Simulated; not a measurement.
## Quasiparticle gap of WSO (2H monolayer (Janus))

Aim: the quasiparticle gap of WSO (2H monolayer (Janus)), starting from PBE.

Main program and level: unnamed code; PBE, then G0W0 on it, plane waves, PAW.

**1. Starting point**

The cell holds 3 atoms: 1 W, 1 O and 1 S. Cell: a = 3.005 Å, b = 3.005 Å, c = 28.800 Å, α = 90.0°, β = 90.0°, γ = 120.0°. Vacuum lies along c.

The structure was relaxed with PBE. The runs that relaxed it are not among those shown. Spin-orbit coupling is left out unless a step names it. The Coulomb interaction is cut off across the vacuum.

**2. Bands along the symmetry lines**

Levels along a band path and on the mesh show where this functional puts the band edges.

This step: DFT, PBE, plane waves, PAW; PAW set soft_1.

Contents of input.yaml:

```yaml
crystal:
  lattice:
    - [3.0054232082, 0.0, 0.0]
    - [-1.5027116041, 2.6027728474, 0.0]
    - [0.0, 0.0, 28.8]
  atoms:
    - { symbol: W, position: [0.3333333333, 0.6666666667, 0.5081420806] }
    - { symbol: O, position: [0.6666666667, 0.3333333333, 0.5486219072] }
    - { symbol: S, position: [0.6666666667, 0.3333333333, 0.4513780928] }
  periodic: [true, true, false]
kpoints:
  mp_grid: { grid: [9, 9, 1] }
  band_path:
    path:
      - [0, 0, 0]
      - [0.5, 0, 0]
      - [0.3333333333333, 0.3333333333333, 0]
      - [0, 0, 0]
    npoints: 10
hamiltonian:
  xc: pbe
  pseudopotentials: { kind: paw, paw: { folder: soft_1 } }
scf:
  occupations: { method: fermi_dirac, width: 0.02 }
  n_extra_bands: 5
output:
  eigenvalues: true
  write_density: true
  write_potential: true
  elf: true
  volumetric_format: npy
```

On the command line:

```bash
dft run input.yaml --threads 4 --pin off --max-ram 17510MiB --backend cpu --events-out ev --progress --plain --runs-dir out
```

Numbers of over 12 decimals in the logs are rounded to 6 here.

What it wrote:

```text
scf.n_extra_bands = 5 over 13 filled bands (N_el = 26.0): the run solves 18 bands
Engine: dft, x86_64-unknown-linux-gnu
Pseudopotentials: kind: paw
Pseudopotential: W, paw, valence charge 14, recommended cutoff 420 eV (normal), soft_1/W.paw
Pseudopotential: O, paw, valence charge 6, recommended cutoff 420 eV (normal), soft_1/O.paw
Pseudopotential: S, paw, valence charge 6, recommended cutoff 420 eV (normal), soft_1/S.paw
Functional definition: PBE
  parameter kappa = 0.804
  parameter beta = 0.066725
  exchange = pbe_x(kappa = kappa, mu = beta*pi^2/3)
  correlation = pbe_c(beta = beta)
Crystal: 3 atoms, lattice volume = 225.286 Å³
Basis set: ecut = 420 eV, 4249 PW (Γ)
Bands: 18, of which v1, the nominal top of the filled ones, is band 13 counted from 1 (12 counted from 0)
Symmetry: 6 space group operations
Space group: P3m1 (ITA 156), of the structure as read, at distance tolerance 6.1e-5 Å
k-points: 12 of 81 (time reversal used)
Non-local potential: W, projectors of the file, l = 0: 3, l = 1: 2, l = 2: 2, l = 3: 1
Non-local potential: O, projectors of the file, l = 0: 2, l = 1: 2, l = 2: 1
Non-local potential: S, projectors of the file, l = 0: 2, l = 1: 2, l = 2: 1
PAW form: soft (Blöchl's): semilocal exchange-correlation on the pseudo side does not see the compensation charge
PAW one-centre angular grid: W, 590 points (default); XC on 64 Gauss nodes
PAW one-centre angular grid: O, 110 points (default); XC on 64 Gauss nodes
PAW one-centre angular grid: S, 110 points (default); XC on 64 Gauss nodes
Initial density: superposition of atomic densities (neutral atoms: chi_scale 0, normalization atom)
Initial wavefunctions: pseudopotential atomic-orbital guess
Functional: x = pbe(κ = 0.804, μ = 0.219515), c = pbe(β = 0.066725)
SCF iter   1: F=—  HF=-11858.380157 eV  |F-HF|=—  |Δ(HF+E_count)|=         —  Δρ=5.15e-2  dr2=7.16e0  ethr=3.10e-3  ⟨swp⟩=17.0  Hψ=2418  notcnv=0
preconditioner: auto → none  [insulator: Δε(μ)=2.181 eV  Ē_g=11.727 eV  σ=0.020 eV  W_gap=1.00  n_scr=16 (ndim 8)  ℏωp=10.5 eV  f_vac=0.775  D(μ)=0.00/eV (n_scr^D=0)  ε∞_Penn≈1.8]
SCF iter   2: F=—  HF=-11860.441007 eV  |F-HF|=—  |Δ(HF+E_count)|=    2.06e0  Δρ=9.11e-2  dr2=4.75e1  ethr=3.10e-3  ⟨swp⟩=6.6  Hψ=923  notcnv=0  defer=12  recentre
preconditioner: auto → LDOS  [insulator: Δε(μ)=0.096 eV  Ē_g=9.827 eV  σ=0.020 eV  W_gap=0.75  n_scr=16 (ndim 8)  ℏωp=10.5 eV  f_vac=0.781  D(μ)=1.68/eV (n_scr^D=10)  ε∞_Penn≈2.1  β→1.0]
SCF iter   3: F=—  HF=-11857.215096 eV  |F-HF|=—  |Δ(HF+E_count)|=    3.23e0  Δρ=2.75e-2  dr2=2.22e0  ethr=3.10e-3  ⟨swp⟩=5.6  Hψ=828  notcnv=0
SCF iter   4: F=—  HF=-11857.090426 eV  |F-HF|=—  |Δ(HF+E_count)|=   1.25e-1  Δρ=1.29e-2  dr2=2.92e0  ethr=3.10e-3  ⟨swp⟩=4.7  Hψ=670  notcnv=0  defer=12
SCF iter   5: F=—  HF=-11856.784616 eV  |F-HF|=—  |Δ(HF+E_count)|=   3.06e-1  Δρ=4.82e-3  dr2=6.45e-2  ethr=3.10e-3  ⟨swp⟩=3.9  Hψ=465  notcnv=0  defer=12
SCF iter   6: F=—  HF=-11856.781038 eV  |F-HF|=—  |Δ(HF+E_count)|=   3.58e-3  Δρ=1.46e-3  dr2=2.14e-2  ethr=2.48e-4  ⟨swp⟩=3.9  Hψ=559  notcnv=0  defer=12
SCF iter   7: F=—  HF=-11856.778970 eV  |F-HF|=—  |Δ(HF+E_count)|=   2.07e-3  Δρ=5.49e-4  dr2=2.15e-3  ethr=8.24e-5  ⟨swp⟩=3.2  Hψ=326  notcnv=0  defer=12
SCF iter   8: F=—  HF=-11856.779040 eV  |F-HF|=—  |Δ(HF+E_count)|=   7.00e-5  Δρ=2.10e-4  dr2=3.01e-4  ethr=8.26e-6  ⟨swp⟩=3.6  Hψ=516  notcnv=0  defer=12
SCF iter   9: F=—  HF=-11856.779016 eV  |F-HF|=—  |Δ(HF+E_count)|=   2.37e-5  Δρ=7.70e-5  dr2=3.21e-5  ethr=1.16e-6  ⟨swp⟩=3.2  Hψ=331  notcnv=0  defer=12
SCF iter  10: F=—  HF=-11856.778998 eV  |F-HF|=—  |Δ(HF+E_count)|=   1.83e-5  Δρ=3.87e-5  dr2=7.07e-6  ethr=1.24e-7  ⟨swp⟩=3.7  Hψ=446  notcnv=0  defer=12
SCF iter  11: F=—  HF=-11856.778997 eV  |F-HF|=—  |Δ(HF+E_count)|=   7.16e-7  Δρ=2.21e-5  dr2=2.87e-6  ethr=2.72e-8  ⟨swp⟩=1.9  Hψ=299  notcnv=0  defer=12
SCF iter  12: F=-11856.778997 eV  HF=-11856.778997 eV  |F-HF|=8.64e-8  |Δ(HF+E_count)|=   2.72e-7  Δρ=2.69e-6  dr2=9.04e-8  ethr=3.85e-10  ⟨swp⟩=16.6  Hψ=1426  notcnv=0
SCF 1 converged in 12 iterations: F = -11856.778997 eV  dr2 = 9.04e-8
  greatest PAW one-centre occupation: 0.999 electrons in one spin orbital (limit 2), on the W atom at site 0 (counted from 0), in its partial waves of l = 0
NSCF: frozen V_eff on 31 k-points
WARN: The output density's exchange-correlation potential varies sharply where the density is thin. Do not read a vacuum level from v_tot or v_xc, or from such a field of the output density. On a cell that repeats whose density bears no net charge and no dipole along the vacuum's axis use v_es (v_loc + v_h of the components); under efield.dipole_correction with no amplitude use v_es + v_field, which holds any externa [...]
SCF converged after 12 iterations
Free energy (F): -11856.778997 eV
Harris-Foulkes:  -11856.778997 eV  (|F-HF|=8.64e-8)
Internal energy: -11856.778997 eV  (E = F + TS)
E sigma→0 (E₀):  -11856.778997 eV
Fermi energy:    -4.842684 eV
--- Per-component energies (eV) ---
  E_band       = -655.996255
  E_kinetic    = 694.718636
  E_local      = -47820.802204  (includes V_loc(G=0)·N_el)
  E_nonlocal   = 61.333535
  E_hartree    = 23513.777112
  E_xc         = -427.848014
  E_vxc        = -404.998057  (∫ρ·V_xc dr)
  E_paw        = -9348.069444  (= ΣΔE_a)
  E_vpaw       = -213.811907  (= ΣTr[D̂ρ^β])
  E_aug_tail   = 0.000891  (compensation charges beyond the density's cutoff)
  E_ewald      = 21470.110490
  E_smearing   = -0.000000  (= −TS)
  E_closure    = -0.000000  (closes the sum)
  Σ components = -11856.778997   (vs F -11856.778997, Δ=0.00e0)
--- Band table (eV; the first three rows and the last of 12) ---
  k-point 0: bands = [... 9 lower, -9.1036, -7.8392, -7.8392, -5.6121, -3.2753, -3.2753, -2.7478, -2.7478, ... 1 higher]
  k-point 1: bands = [... 9 lower, -9.1452, -8.2158, -8.0175, -5.8561, -3.4423, -3.2785, -3.0219, -2.4845, ... 1 higher]
  k-point 2: bands = [... 9 lower, -9.9395, -8.4802, -8.2252, -6.6090, -3.6604, -3.3128, -2.8127, -1.8292, ... 1 higher]
  k-point 11: bands = [... 9 lower, -10.6445, -9.8204, -8.8193, -6.5600, -4.0594, -2.4802, -1.6243, -0.8737, ... 1 higher]
```

Elapsed: 2.7 s, on 4 threads of Intel Xeon 6975P-C (Granite Rapids), shared host; peak memory 0.5 GiB; 9.3 s of CPU time.

The column dr2 measures how far the density is from self-consistency, as an energy; F and HF (Harris–Foulkes) agree once it is small.

This step gave:

```
filled bands                    : 13
gap                             : 1.553 eV
valence top at                  : Γ
conduction bottom at            : K
least direct gap                : 2.327 eV
cell height                     : 28.80 Å
thickness between outer atoms   : 2.801 Å
ionisation potential (top face) : 6.420 eV
electron affinity (top face)    : 4.867 eV
```

Over mesh and path the gap is 1.553 eV, from k = Γ to k = (0.333, 0.333, 0.000). The least direct gap found is 2.327 eV, at k = (0.050, 0.000, 0.000). The program's warnings for this run: xc potential rough in thin density.

The electronic bands at the labelled points (eV, zero at the top of the highest nominally filled band):

| point | band 10 | band 11 | band 12 | band 13 | band 14 | band 15 | band 16 | band 17 |
| --- | --- | --- | --- | --- | --- | --- | --- | --- |
| Γ | -3.49 | -2.23 | -2.23 | 0.00 | 2.34 | 2.34 | 2.86 | 2.86 |
| halfway | -4.60 | -2.90 | -2.62 | -1.19 | 1.95 | 2.32 | 2.93 | 3.95 |
| M | -5.12 | -3.02 | -2.33 | -1.34 | 2.52 | 2.99 | 3.55 | 4.61 |
| halfway | -4.65 | -3.66 | -3.06 | -1.07 | 2.09 | 3.07 | 4.01 | 4.12 |
| K | -5.03 | -4.21 | -3.21 | -0.95 | 1.55 | 3.13 | 3.99 | 4.74 |
| halfway | -4.44 | -3.37 | -2.64 | -1.25 | 1.79 | 2.64 | 2.93 | 4.15 |
| Γ | -3.49 | -2.23 | -2.23 | 0.00 | 2.34 | 2.34 | 2.86 | 2.86 |

Electrostatic potential energy in the ca plane at fractional y = 0.333, with atoms of O and S within 0.2 Å of it. With pseudopotentials it is smooth inside the atoms' cores, unlike the true potential.

Values in eV, 5 rows by 16 columns, each cell a mean:
```
 -1  -1  -1  -1  -1  -1 -14 -32 -11 -16 -14   1   1   1   1   1
 -1  -1  -1  -1  -1  -1 -24 -41 -11 -26 -30   1   1   1   1   1
 -1  -1  -1  -1  -1  -1 -14 -32 -12 -16 -15   1   1   1   1   1
 -1  -1  -1  -1  -1  -1  -4  -8 -20 -17  -2   1   1   1   1   1
 -1  -1  -1  -1  -1  -1  -3  -7 -20 -17  -2   1   1   1   1   1
```
Columns run along c (16.0 Å, from fractional 0.20 to 0.76 of the cell; values clipped at the 3rd and 97th percentile), rows up along a (3.0 Å). Atoms in or near the plane, at fractional coordinates: O at (0.55, 0.67), S at (0.45, 0.67).

Valence density in the ca plane at fractional y = 0.333, with atoms of O and S within 0.2 Å of it. It is the smooth field of the valence electrons, not physical close to the nuclei.

Ten steps, logarithmic in the rise over the least value, from '0' (0.0 e/Å³) to '9' (7.4 e/Å³), each cell a mean:
```
00000000000000001345554444565310000000000000
00000000000000002455565335798630000000000000
00000000000000012464455335899631000000000000
00000000000000002455555334788520000000000000
00000000000000001345554444554310000000000000
00000000000000000123334555332100000000000000
00000000000000000112333565321000000000000000
00000000000000000123444454332100000000000000
```
Columns run along c (16.0 Å, from fractional 0.20 to 0.76 of the cell), rows up along a (3.0 Å). Atoms in or near the plane, at fractional coordinates: O at (0.55, 0.67), S at (0.45, 0.67).

**3. The quasiparticle correction**

G0W0 replaces the xc potential by a self-energy built once from the orbitals of the start. Levels are corrected in the window of bands that the input names, at points of the mesh.

This step: G0W0 on PBE, plane waves, PAW; PAW set soft_1.

input.yaml, the sections that differ from step 2:

```yaml
kpoints:
  mp_grid: { grid: [6, 6, 1] }
scf:
  occupations: { method: fixed }
  convergence: { dr2_threshold: 1.0e-10 }
gw:
  n_empty_bands: 436
  ecut_chi: 90.0
  qp_bands: [v2, c2]
  qp_kpoints: band_edges
  screening: { model: contour_deformation }
# crystal, hamiltonian: as in step 2
# output: removed
```

What it wrote:

```text
[...]
Crystal: 3 atoms, lattice volume = 225.286 Å³
Basis set: ecut = 420 eV, 4249 PW (Γ)
Bands: 17, of which v1, the nominal top of the filled ones, is band 13 counted from 1 (12 counted from 0)
Symmetry: 6 space group operations
[...]
k-points: 7 of 36 (time reversal used)
[...]
SCF iter   1: F=—  HF=-11858.377556 eV  |F-HF|=—  |Δ(HF+E_count)|=         —  Δρ=5.16e-2  dr2=7.16e0  ethr=3.10e-3  ⟨swp⟩=7.6  Hψ=833  notcnv=0  defer=13
[...]
SCF iter  15: F=-11856.779041 eV  HF=-11856.779041 eV  |F-HF|=9.09e-12  |Δ(HF+E_count)|=  5.46e-12  Δρ=7.94e-8  dr2=9.74e-12  ethr=1.00e-12  ⟨swp⟩=11.9  Hψ=752  notcnv=0
SCF 1 converged in 15 iterations: F = -11856.779041 eV  dr2 = 9.74e-12
[...]
NSCF: frozen V_eff on 7 k-points
G₀W₀ screening: q 1/7
[... further progress lines ...]
SCF converged after 15 iterations
Free energy (F): -11856.779041 eV
[...]
Internal energy: -11856.779041 eV  (E = F + TS)
E sigma→0 (E₀):  -11856.779041 eV
Fermi energy:    -5.611191 eV
[...]
--- Band table (eV; the first three rows and the last of 7) ---
  k-point 0: bands = [... 9 lower, -9.1025, -7.8372, -7.8372, -5.6112, -3.2735, -3.2735, -2.7456, -2.7456]
  k-point 1: bands = [... 9 lower, -9.4380, -8.3977, -8.1493, -6.1939, -3.5708, -3.3060, -3.0152, -2.1725]
  k-point 2: bands = [... 9 lower, -10.5803, -8.5974, -8.1271, -7.1536, -3.5074, -3.1008, -2.2908, -1.2633]
  k-point 6: bands = [... 9 lower, -10.6434, -9.8195, -8.8183, -6.5573, -4.0577, -2.4784, -1.6219, -0.8719]
--- G₀W₀: contour deformation, 7 samples at zero and on the imaginary axis and 2 off it, 36 q-points, 436 empty bands' worth ---
  eigenvalues of the whole cell's RPA ε∞ on this k-mesh (on a slab, of 1 + 4πα/V) = 1.1440, 3.2190, 3.2190; static W/v taken at q = 0 is 0.519335
  gw.qp_kpoints: band_edges: 7 of 7 stored k-points solved, in 1 pass; an edge of the gap read off the rows below is read off those points alone
    ik  band        ε_KS         Σx   Σc(E_QP)       V_xc       Z   E_QP_lin       E_QP  E_QP is
     0    12     -7.8372   -21.0715     1.7984   -18.9124  0.7326    -8.2001    -8.1979  root
     0    13     -5.6112   -20.7834     1.2757   -19.3022  0.7346    -5.8173    -5.8166  root
     0    14     -3.2735   -16.6365    -3.8242   -21.2758  0.7328    -2.4413    -2.4584  root
     0    15     -3.2735   -16.6365    -3.8242   -21.2758  0.7328    -2.4413    -2.4584  root
     1    12     -8.1493   -20.5167     1.8220   -18.2875  0.7316    -8.5606    -8.5566  root
     1    13     -6.1939   -21.4629     1.5678   -19.6679  0.7307    -6.4220    -6.4210  root
     1    14     -3.5708   -14.3207    -3.7501   -18.7586  0.7412    -2.8712    -2.8830  root
     1    15     -3.3060   -16.0770    -3.7308   -20.5565  0.7316    -2.5428    -2.5574  root
     2    12     -8.1271   -20.6152     2.2073   -17.9702  0.7315    -8.5701    -8.5648  root
     2    13     -7.1536   -20.9758     1.9479   -18.7188  0.7245    -7.4652    -7.4627  root
     2    14     -3.5074   -14.0562    -4.0081   -18.7343  0.7393    -2.8255    -2.8375  root
     2    15     -3.1008   -16.2423    -4.2159   -21.1762  0.7314    -2.3682    -2.3827  root
     3    12     -7.9445   -20.8920     2.4699   -17.9903  0.7321    -8.3814    -8.3763  root
     3    13     -6.9487   -20.8925     2.0212   -18.5459  0.7308    -7.2768    -7.2741  root
     3    14     -3.0905   -14.3349    -4.4161   -19.4150  0.7293    -2.4121    -2.4266  root
     3    15     -2.6225   -17.0642    -4.6659   -22.4489  0.7221    -1.8866    -1.9036  root
     4    12     -8.2464   -20.3028     2.6074   -17.1955  0.7244    -8.7531    -8.7463  root
     4    13     -6.8622   -21.4955     1.8308   -19.3913  0.7278    -7.1374    -7.1356  root
     4    14     -3.8170   -14.3135    -3.6930   -18.6689  0.7441    -3.1443    -3.1547  root
     4    15     -2.9706   -15.5924    -4.2647   -20.5594  0.7263    -2.2525    -2.2684  root
     5    12     -8.5884   -21.6671     3.2987   -17.8852  0.7092    -9.0781    -9.0716  root
     5    13     -6.8294   -20.6384     1.4699   -18.8597  0.7352    -7.1402    -7.1381  root
     5    14     -3.5009   -15.4386    -3.8960   -20.0002  0.7340    -2.8235    -2.8355  root
     5    15     -2.6462   -15.4665    -4.5148   -20.7213  0.7267    -1.8877    -1.9061  root
     6    12     -8.8183   -22.6662     3.6843   -18.5404  0.6971    -9.2656    -9.2598  root
     6    13     -6.5573   -20.0562     0.8984   -18.8674  0.7419    -6.8493    -6.8477  root
     6    14     -4.0577   -16.2960    -3.7113   -20.6418  0.7397    -3.4142    -3.4234  root
     6    15     -2.4784   -13.5900    -4.3247   -18.6833  0.7332    -1.6905    -1.7098  root
```

Elapsed: 93 s, on 4 threads; peak memory 3.5 GiB.

Numbers from this step:

```yaml
bands_summed: 449
plane_waves_in_the_screening_matrix: 447
q_points_in_the_mesh: 36
g0w0_gap_over_the_corrected_points: 2.393 eV
k_of_the_valence_top: 0, 0, 0
k_of_the_conduction_bottom: 0.3333, 0.3333, 0
starting_gap_on_the_mesh: 1.553 eV
z_at_the_valence_top: 0.7346
z_at_the_conduction_bottom: 0.7397
least_direct_g0w0_gap_over_the_corrected_points: 3.358 eV
```

Over all 7 irreducible mesh points the G0W0 gap is 2.393 eV, from k = Γ to k = (0.333, 0.333, 0.000). The PBE gap of this run on the mesh is 1.553 eV. The two states that bound the G0W0 gap lie that far apart at the start, so the correction of the gap is 2.393 − 1.553 = +0.840 eV. The start of this run differs from the step before in mesh (9×9×1 and 6×6×1). The program's warnings for this run: metallic iterate.

Labels follow the order of the start: v1 is the top filled band, c1 the lowest empty one; levels that stay degenerate share a row, the window can cut a multiplet, doubted levels are not marked in this list, bands outside the window were not corrected, and the list may be a part of the corrected levels. The levels before and after the correction (eV, zero at the valence-band top of each column):

|  | conduction bottom | valence top |
| --- | --- | --- |
| Kohn-Sham | 1.55 | 0.00 |
| G0W0 | 2.39 | 0.00 |

|  | level | occupation | energy (eV) |
| --- | --- | --- | --- |
| Kohn-Sham | Γ v2 | 2 | -2.226 |
| Kohn-Sham | Γ v1 | 2 | 0.000 |
| Kohn-Sham | Γ c1-c2 | 0 | 2.338 |
| Kohn-Sham | (0.333 0.333 0) v2 | 2 | -3.207 |
| Kohn-Sham | (0.333 0.333 0) v1 | 2 | -0.946 |
| Kohn-Sham | (0.333 0.333 0) c1 | 0 | 1.553 |
| Kohn-Sham | (0.333 0.333 0) c2 | 0 | 3.133 |
| G0W0 | Γ v2 | 2 | -2.381 |
| G0W0 | Γ v1 | 2 | 0.000 |
| G0W0 | Γ c1-c2 | 0 | 3.358 |
| G0W0 | (0.333 0.333 0) v2 | 2 | -3.443 |
| G0W0 | (0.333 0.333 0) v1 | 2 | -1.031 |
| G0W0 | (0.333 0.333 0) c1 | 0 | 2.393 |
| G0W0 | (0.333 0.333 0) c2 | 0 | 4.107 |

The parts of the quasiparticle energy for the two states that bound the G0W0 gap, in eV on the run's own scale (QP = start + Σx + Σc − Vxc, with Σc at the quasiparticle energy):

| edge | k | band | start | Σx | Σc | Vxc | Z | QP |
| --- | --- | --- | --- | --- | --- | --- | --- | --- |
| valence top | Γ | 13 | −5.611 | −20.783 | 1.276 | −19.302 | 0.735 | −5.817 |
| conduction bottom | (0.333, 0.333, 0.000) | 14 | −4.058 | −16.296 | −3.711 | −20.642 | 0.740 | −3.423 |

(Part 1 of 2 ends here.)

[Paths, hosts, dates, memory and timing lines, banners, echoed tables and standing remarks are left out of the program output.]

[Logs are printed without paths, hosts, clocks, repeated set-up lines and the standing remarks that a program may print on its own settings, such as how far it seeks lower states.]

[Runs of the session that timed out or met a known fault of the program may be left out.]

[Cells called generated may have been cut or substituted from an entry of the Crystallography Open Database or the Materials Project.]

[Hosts, paths, dates, database ids (printed as entryN), source tags and the programs' standing remarks are cut or masked in the printed files.]
